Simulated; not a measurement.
**Ti-Ag-Ti stack of (100) layers: lattice stability ahead of a resistivity run**

Question: is the lattice of Ti-Ag-Ti stack of (100) layers stable, and if so, what are its coupling constant and resistivity?

Program: an electronic-structure code. Level of theory: DFT PBEsol, scalar-relativistic, plane waves, PAW; PAW set soft_1. Results are calculated unless marked as measured.

Most raw output is cut from this account.

**1. Starting point**

The cell holds 3 atoms: 2 Ti and 1 Ag. Cell: a = 2.892 Å, b = 2.892 Å, c = 15.090 Å, α = 90.0°, β = 90.0°, γ = 90.0°. Vacuum lies along c.

**2. Relaxation**

Lattice constant and positions set the bands and the force constants, so the cell is relaxed first.

File input.yaml:

```yaml
crystal:
  lattice:
    - [2.89207, 0.0, 0.0]
    - [0.0, 2.89207, 0.0]
    - [0.0, 0.0, 15.09]
  atoms:
    - { symbol: Ti, position: [0.0, 0.0, 0.36447979] }
    - { symbol: Ag, position: [0.5, 0.5, 0.5] }
    - { symbol: Ti, position: [0.0, 0.0, 0.63552021] }
  periodic: [true, true, false]
kpoints:
  mp_grid: { grid: [10, 10, 1] }
hamiltonian:
  xc: pbesol
  pseudopotentials: { kind: paw, paw: { folder: soft_1 }, xc_functional: pbe }
scf:
  occupations: { method: gaussian, width: 0.1 }
output:
  forces: true
  stress: true
  eigenvalues: true
relax:
  adjacent_minimum: "off"
  f_tol: 0.005
  max_steps: 80
  cell: { stress_2d_tol: 0.02 }
```

Launch:

```bash
> dft run input.yaml --threads 4 --pin off --max-ram 12288MiB --backend cpu --events-out ev --progress --plain --runs-dir out
```

Wall time 19 s (4 threads of Arm Neoverse V1, shared host); peak memory 0.62 GiB.

The steps of the relaxation:

| step | energy less that of the first step (eV) | largest force component (eV/Å) | volume (Å³) |
| --- | --- | --- | --- |
| 1 | 0.0000 | 0.3328 | 267.48 |
| 2 | -0.2909 | 0.5687 | 242.04 |
| 3 | -0.4123 | 0.1527 | 224.84 |
| 4 | -0.4196 | 0.0121 | 228.94 |
| 5 | -0.4202 | 0.0015 | 227.77 |
| 6* | -0.4176 | 0.0008 | 227.77 |

Relaxation steps marked * repeat the geometry before them on a plane-wave basis chosen anew for their cell, so energy and pressure can jump there.

Forces are held to the 16 operations that the run works with; a distortion that breaks them can't arise in this run.

| cell as run | before | after | change |
| --- | --- | --- | --- |
| a (Å) | 2.892 | 2.669 | -7.7 % |
| b (Å) | 2.892 | 2.669 | -7.7 % |

The atoms that moved most (Å, along periodic axes as changes of fractional coordinates times the final cell, across vacuum about the mean position):

| atom | dx | dy | dz | length |
| --- | --- | --- | --- | --- |
| Ti3 | 0.000 | 0.000 | 0.112 | 0.112 |
| Ti1 | 0.000 | 0.000 | -0.112 | 0.112 |

Final coordinates:

```xyz
3
Lattice="2.6688 0.0000 0.0000 0.0000 2.6688 0.0000 0.0000 0.0000 31.9800" Properties=species:S:1:pos:R:3
Ti    0.0000    0.0000    5.3884
Ag    1.3344    1.3344    7.5450
Ti    0.0000    0.0000    9.7016
```

Numbers from this step:

```
metallic on mesh  : yes
gap on the k-mesh : 0 eV
```

The relaxation ends with a largest force component of 8.4e-4 eV/Å.

**3. Tight relaxation**

Residual forces and stress shift phonon frequencies, so the cell is relaxed again, with tight thresholds and the mesh and smearing of this input.

input.yaml, the sections that differ from step 2:

```yaml
crystal:
  lattice:
    - [2.66876733, 0.0, 0.0]
    - [0.0, 2.66876733, 0.0]
    - [0.0, 0.0, 31.9799998756]
  atoms:
    - { symbol: Ti, position: [0.0, 0.0, 0.168494033] }
    - { symbol: Ag, position: [0.5, 0.5, 0.2359287064] }
    - { symbol: Ti, position: [0.0, 0.0, 0.3033633797] }
  periodic: [true, true, false]
kpoints:
  mp_grid: { grid: [12, 12, 1] }
scf:
  occupations: { method: methfessel_paxton, width: 0.2 }
relax:
  adjacent_minimum: "off"
  f_tol: 0.001
  max_steps: 60
  cell: { stress_2d_tol: 0.002 }
# hamiltonian, output: as in step 2
```

Run time: 17 s. Hardware: 4 threads; peak memory 0.62 GiB.

The steps of the relaxation:

| step | energy less that of the first step (eV) | largest force component (eV/Å) | volume (Å³) |
| --- | --- | --- | --- |
| 1 | 0.0000 | 0.0148 | 227.77 |
| 2 | -0.0001 | 0.0136 | 227.50 |
| 3 | -0.0001 | 0.0006 | 227.33 |
| 4 | -0.0001 | 0.0000 | 227.37 |
| 5 | -0.0001 | 0.0000 | 227.37 |

The log counts 1 steps on a newly chosen plane-wave basis, not all of them marked here; energy and pressure can jump at such steps.

| cell as run | before | after | change |
| --- | --- | --- | --- |
| a (Å) | 2.669 | 2.666 | -0.1 % |
| b (Å) | 2.669 | 2.666 | -0.1 % |

Final coordinates:

```xyz
3
Lattice="2.6664 0.0000 0.0000 0.0000 2.6664 0.0000 0.0000 0.0000 31.9800" Properties=species:S:1:pos:R:3
Ti    0.0000    0.0000    5.3834
Ag    1.3332    1.3332    7.5450
Ti    0.0000    0.0000    9.7066
```

**4. Phonons by linear response: q 2×2×1, k 6×6×1**

Couplings are defined for a stable lattice alone, so phonons come first.

input.yaml, the sections that differ from step 3:

```yaml
crystal:
  lattice:
    - [2.6664120639, 0.0, 0.0]
    - [0.0, 2.6664120639, 0.0]
    - [0.0, 0.0, 31.9799998756]
  atoms:
    - { symbol: Ti, position: [0.0, 0.0, 0.1683364291] }
    - { symbol: Ag, position: [0.5, 0.5, 0.2359287064] }
    - { symbol: Ti, position: [0.0, 0.0, 0.3035209836] }
  periodic: [true, true, false]
kpoints:
  mp_grid: { grid: [6, 6, 1] }
output:
  eigenvalues: true
phonons:
  method: dfpt
  qmesh: [2, 2, 1]
  temperatures: { t_max: 1000, t_step: 50 }
  qpath:
    path: [[0.0, 0.0, 0.0], [0.0, 0.5, 0.0], [0.5, 0.5, 0.0], [0.0, 0.0, 0.0]]
    npoints: 10
# hamiltonian, scf: as in step 3
# relax: removed
```

Wall time 77 s (4 threads); peak memory 0.85 GiB; 4.9 min of CPU time.

This step gave:

- share of imaginary modes in the plain interpolation between solved wavevectors: 0.0212
- highest frequency, solved or plainly interpolated: 275.6 cm⁻¹

Solved on the 2×2×1 mesh alone; all other wavevectors are interpolated. The phonon branches at the labelled points (cm⁻¹):

| point | branch 1 | branch 2 | branch 3 | branch 4 | branch 5 | branch 6 | branch 7 | branch 8 | branch 9 |
| --- | --- | --- | --- | --- | --- | --- | --- | --- | --- |
| Γ | 0 | 0 | 0 | 106 | 106 | 143 | 143 | 157 | 199 |
| halfway | 7 | 55 | 74 | 120 | 121 | 161 | 170 | 191 | 205 |
| X | -13 | 44 | 83 | 98 | 120 | 147 | 209 | 235 | 247 |
| halfway | 65 | 96 | 118 | 170 | 188 | 196 | 238 | 245 | 250 |
| M | -114 | 92 | 117 | 226 | 226 | 266 | 266 | 276 | 276 |
| halfway | 46 | 115 | 145 | 157 | 178 | 184 | 189 | 196 | 198 |
| Γ | 0 | 0 | 0 | 106 | 106 | 143 | 143 | 157 | 199 |

Lowest modes at the softest wavevector of the mesh. Modes at q = (0.500, 0.500, 0.000), with each element's share of the kinetic energy (negative means imaginary):

| mode | frequency (cm⁻¹) | Ti % | Ag % |
| --- | --- | --- | --- |
| 1 | -114.1 | 100 | 0 |
| 2 | 92.1 | 0 | 100 |
| 3 | 116.9 | 100 | 0 |
| 4 | 225.6 | 3 | 97 |
| 5 | 225.6 | 3 | 97 |
| 6 | 265.5 | 100 | 0 |

Displacements in mode 1 (-114.1 cm⁻¹), the largest set to 1, in the home cell:
```
Ti1 0.00 0.00 1.00
Ag2 0.00 0.00 0.00
Ti3 0.00 0.00 1.00
```

Displacements in mode 4 (225.6 cm⁻¹), the largest set to 1, in the home cell:
```
Ti1 -0.02 -0.18  0.00
Ag2 -1.00 -0.09  0.00
Ti3 -0.02 -0.18  0.00
```

Among the solved wavevectors the lowest mode, translations apart, is -114 cm⁻¹, imaginary.

**5. Lattice stability: q 3×3×1, k 9×9×1**

An imaginary mode on so few k-points may come from the sampling, so the phonons are repeated with another q and k mesh.

Edit input.yaml of step 4 so:

```diff
@@ -11,3 +11,3 @@
 kpoints:
-  mp_grid: { grid: [6, 6, 1] }
+  mp_grid: { grid: [9, 9, 1] }
 hamiltonian:
@@ -21,3 +21,3 @@
   method: dfpt
-  qmesh: [2, 2, 1]
+  qmesh: [3, 3, 1]
   temperatures: { t_max: 1000, t_step: 50 }
```

Run time: 2.9 min. Hardware: 4 threads; peak memory 1.5 GiB; 11 min of CPU time.

Numbers from this step:

| Item | Value |
| --- | --- |
| share of imaginary modes in the plain interpolation between solved wavevectors | 0.0262 |
| highest frequency, solved or plainly interpolated | 243 cm⁻¹ |

Solved on the 3×3×1 mesh alone; all other wavevectors are interpolated. Phonon branches along the path, in cm⁻¹:

| point | branch 1 | branch 2 | branch 3 | branch 4 | branch 5 | branch 6 | branch 7 | branch 8 | branch 9 |
| --- | --- | --- | --- | --- | --- | --- | --- | --- | --- |
| Γ | 0 | 0 | 0 | 103 | 103 | 139 | 139 | 154 | 199 |
| halfway | 31 | 64 | 77 | 105 | 119 | 151 | 157 | 192 | 194 |
| X | 34 | 68 | 80 | 104 | 116 | 153 | 176 | 206 | 243 |
| halfway | -41 | 103 | 121 | 165 | 170 | 170 | 208 | 215 | 233 |
| M | -144 | 100 | 125 | 215 | 215 | 224 | 224 | 238 | 238 |
| halfway | 58 | 111 | 118 | 122 | 130 | 174 | 186 | 193 | 204 |
| Γ | 0 | 0 | 0 | 103 | 103 | 139 | 139 | 154 | 199 |

Lowest modes at the softest wavevector of the mesh. Modes at q = (0.333, -0.333, 0.000), with each element's share of the kinetic energy (negative means imaginary):

| mode | frequency (cm⁻¹) | Ti % | Ag % |
| --- | --- | --- | --- |
| 1 | -62.9 | 96 | 4 |
| 2 | 107.1 | 8 | 92 |
| 3 | 123.0 | 92 | 8 |
| 4 | 165.6 | 88 | 12 |
| 5 | 169.4 | 100 | 0 |
| 6 | 201.5 | 12 | 88 |

Displacements in mode 1 (-62.9 cm⁻¹), the largest set to 1, in the home cell (x, y, z of the real part, then of the imaginary part):
```
Ti1  0.00  0.00  1.00 -0.11  0.11  0.00
Ag2  0.00  0.00  0.20  0.00  0.00  0.00
Ti3  0.00  0.00  1.00  0.11 -0.11  0.00
```

Displacements in mode 2 (107.1 cm⁻¹), the largest set to 1, in the home cell (x, y, z of the real part, then of the imaginary part):
```
Ti1  0.00  0.00 -0.19  0.18 -0.18  0.00
Ag2  0.00  0.00  1.00  0.00  0.00  0.00
Ti3  0.00  0.00 -0.19 -0.18  0.18  0.00
```

The modes has structure finer than the step of the table below, so its rows give means over 10 cm⁻¹, whole bins alone (the curve runs from -152 to 260 cm⁻¹). Peaks (cm⁻¹: height): Ag 60.1: 0.0142, 104.2: 0.0521, 137.9: 0.016, 200.2: 0.0217, 231.3: 0.0244; Ti 62.7: 0.0351, 119.8: 0.0554, 145.7: 0.0417, 195.0: 0.0456.

Phonopy on the run's constants, 21x21x1 mesh, Gaussian sigma 2.9 cm⁻¹. Modes against wavenumber; means over each step; values in 1/cm⁻¹/cell:

| wavenumber (cm⁻¹) | Ag | Ti |
| --- | --- | --- |
| -140 | 0 | 0.00195 |
| -130 | 0 | 0.00208 |
| -120 | 0 | 0.00259 |
| -110 | 2.2e-6 | 0.00158 |
| -100 | 9.8e-6 | 0.00299 |
| -90 | 1.4e-5 | 0.00115 |
| -80 | 1.6e-5 | 0.00190 |
| -70 | 2.9e-5 | 0.00260 |
| -60 | 5.8e-5 | 0.00148 |
| -50 | 5.7e-5 | 0.00124 |
| -40 | 7.0e-7 | 1.4e-5 |
| -30 | 8.3e-5 | 7.1e-4 |
| -20 | 1.2e-4 | 0.00244 |
| -10 | 2.2e-5 | 3.0e-4 |
| 0 | 5.5e-4 | 5.0e-4 |
| 10 | 0.00139 | 0.00212 |
| 20 | 0.00269 | 0.00335 |
| 30 | 0.00508 | 0.00646 |
| 40 | 0.00543 | 0.00974 |
| 50 | 0.00792 | 0.0142 |
| 60 | 0.0125 | 0.0274 |
| 70 | 0.00601 | 0.0186 |
| 80 | 0.00600 | 0.0125 |
| 90 | 0.0102 | 0.0239 |
| 100 | 0.0354 | 0.0275 |
| 110 | 0.0268 | 0.0321 |
| 120 | 0.0131 | 0.0515 |
| 130 | 0.0103 | 0.0261 |
| 140 | 0.0148 | 0.0336 |
| 150 | 0.0109 | 0.0409 |
| 160 | 0.00841 | 0.0325 |
| 170 | 0.00965 | 0.0259 |
| 180 | 0.00803 | 0.0261 |
| 190 | 0.0179 | 0.0331 |
| 200 | 0.0203 | 0.0431 |
| 210 | 0.0166 | 0.0403 |
| 220 | 0.0150 | 0.0295 |
| 230 | 0.0213 | 0.0119 |
| 240 | 0.0126 | 0.00399 |
| 250 | 7.9e-4 | 1.2e-4 |

No LO-TO term; unit eigenvectors of the mass-weighted matrix. Modes at Γ, with each element's share of the kinetic energy:

| mode | frequency (cm⁻¹) | symmetry | Ti % | Ag % |
| --- | --- | --- | --- | --- |
| 1 | 0.0 | unnamed | 47 | 53 |
| 2 | 0.0 | unnamed | 47 | 53 |
| 3 | 0.0 | unnamed | 47 | 53 |
| 4 | 103.2 | Eg | 100 | 0 |
| 5 | 103.2 | Eg | 100 | 0 |
| 6 | 138.8 | Eu | 53 | 47 |
| 7 | 138.8 | Eu | 53 | 47 |
| 8 | 154.5 | A1g | 100 | 0 |
| 9 | 199.4 | A2u | 53 | 47 |

Displacements in mode 4 (103.2 cm⁻¹), the largest set to 1:
```
Ti1 -1.00  0.00  0.00
Ag2  0.00  0.00  0.00
Ti3  1.00  0.00  0.00
```

Displacements in mode 8 (154.5 cm⁻¹), the largest set to 1:
```
Ti1  0.00  0.00  1.00
Ag2  0.00  0.00  0.00
Ti3  0.00  0.00 -1.00
```

Among the solved wavevectors the lowest mode, translations apart, is -62.9 cm⁻¹, imaginary.

**6. Lattice stability: Fermi–Dirac smearing of 0.3 eV**

The phonons are repeated on the same meshes with a wide Fermi–Dirac smearing, to see whether the soft mode comes from sharp features of the Fermi surface.

Edit input.yaml of step 5 so:

```diff
@@ -16,3 +16,3 @@
 scf:
-  occupations: { method: methfessel_paxton, width: 0.2 }
+  occupations: { method: fermi_dirac, width: 0.3 }
 output:
```

The job ended after 3.9 min (4 threads; peak memory 1.6 GiB; 15 min of CPU time).

Numbers from this step:

- zero point energy: 0.08295 eV/cell
- share of imaginary modes in the plain interpolation between solved wavevectors: 0.001
- highest frequency, solved or plainly interpolated: 247.4 cm⁻¹

Solved on the 3×3×1 mesh alone; all other wavevectors are interpolated. Phonon branches along the path, in cm⁻¹:

| point | branch 1 | branch 2 | branch 3 | branch 4 | branch 5 | branch 6 | branch 7 | branch 8 | branch 9 |
| --- | --- | --- | --- | --- | --- | --- | --- | --- | --- |
| Γ | 0 | 0 | 0 | 102 | 102 | 133 | 133 | 153 | 199 |
| halfway | 18 | 72 | 72 | 112 | 114 | 154 | 172 | 193 | 198 |
| X | -15 | 48 | 76 | 103 | 126 | 165 | 210 | 221 | 242 |
| halfway | 106 | 118 | 130 | 164 | 172 | 175 | 228 | 231 | 234 |
| M | 58 | 107 | 134 | 216 | 216 | 243 | 243 | 247 | 247 |
| halfway | 84 | 122 | 139 | 146 | 164 | 176 | 178 | 194 | 195 |
| Γ | 0 | 0 | 0 | 102 | 102 | 133 | 133 | 153 | 199 |

Lowest modes at the softest wavevector of the mesh. The modes at q = (-0.333, 0.000, 0.000) (shares of kinetic energy by element, %):

| mode | frequency (cm⁻¹) | Ti % | Ag % |
| --- | --- | --- | --- |
| 1 | 28.6 | 63 | 37 |
| 2 | 49.6 | 100 | 0 |
| 3 | 88.6 | 25 | 75 |
| 4 | 98.2 | 37 | 63 |
| 5 | 122.5 | 84 | 16 |
| 6 | 164.1 | 94 | 6 |

Displacements in mode 1 (28.6 cm⁻¹), the largest set to 1, in the home cell (x, y, z of the real part, then of the imaginary part):
```
Ti1  0.00  0.99  0.00  0.00  0.13  0.00
Ag2  0.00  0.44  0.00  0.00 -0.57  0.00
Ti3  0.00  0.99  0.00  0.00  0.13  0.00
```

Displacements in mode 3 (88.6 cm⁻¹), the largest set to 1, in the home cell (x, y, z of the real part, then of the imaginary part):
```
Ti1  0.26  0.00  0.32 -0.21  0.00  0.40
Ag2  0.00  0.00  0.99  0.00  0.00 -0.15
Ti3 -0.26  0.00  0.32  0.21  0.00  0.40
```

Among the solved wavevectors the lowest mode, translations apart, is 28.6 cm⁻¹, so these are real on this k mesh. This mesh lacks the wavevector at which the coarser one was unstable.

For the lowest frequency on the path, step 5 gave -144 cm⁻¹; this run, with occupations Fermi-Dirac and smearing width 0.3 eV, gives -14.8 cm⁻¹.

**7. What came out**

```json
{
 "phonon run of the rows without a label of their own": "PBEsol, q 3×3×1, k 9×9×1",
 "softest mode on the q mesh": "-62.9 cm⁻¹ at q = (0.333, -0.333, 0)",
 "highest frequency, solved or plainly interpolated": "243 cm⁻¹"
}
```

In words: The lattice is dynamically unstable at this level: a mode at q = (0.333, -0.333, 0) is imaginary, 62.9i cm⁻¹, so no harmonic coupling constant or resistivity is defined for this structure. These meshes are coarse, and single modes of a metal can move by tens of cm⁻¹ with the k mesh. The coarser mesh found an imaginary mode at another wavevector, which this mesh lacks. The phonon runs are not spin-polarised. The PAW files were made for PBE; under other functionals the run regenerates their frozen core. The structure was built by hand as an ordered model, and its stability against other phases was not tested.

[Logs are printed without paths, hosts, clocks, repeated set-up lines and the standing remarks that a program may print on its own settings, such as how far it seeks lower states.]

[Hosts, paths, dates, database ids (printed as entryN), source tags and the programs' standing remarks are cut or masked in the printed files.]
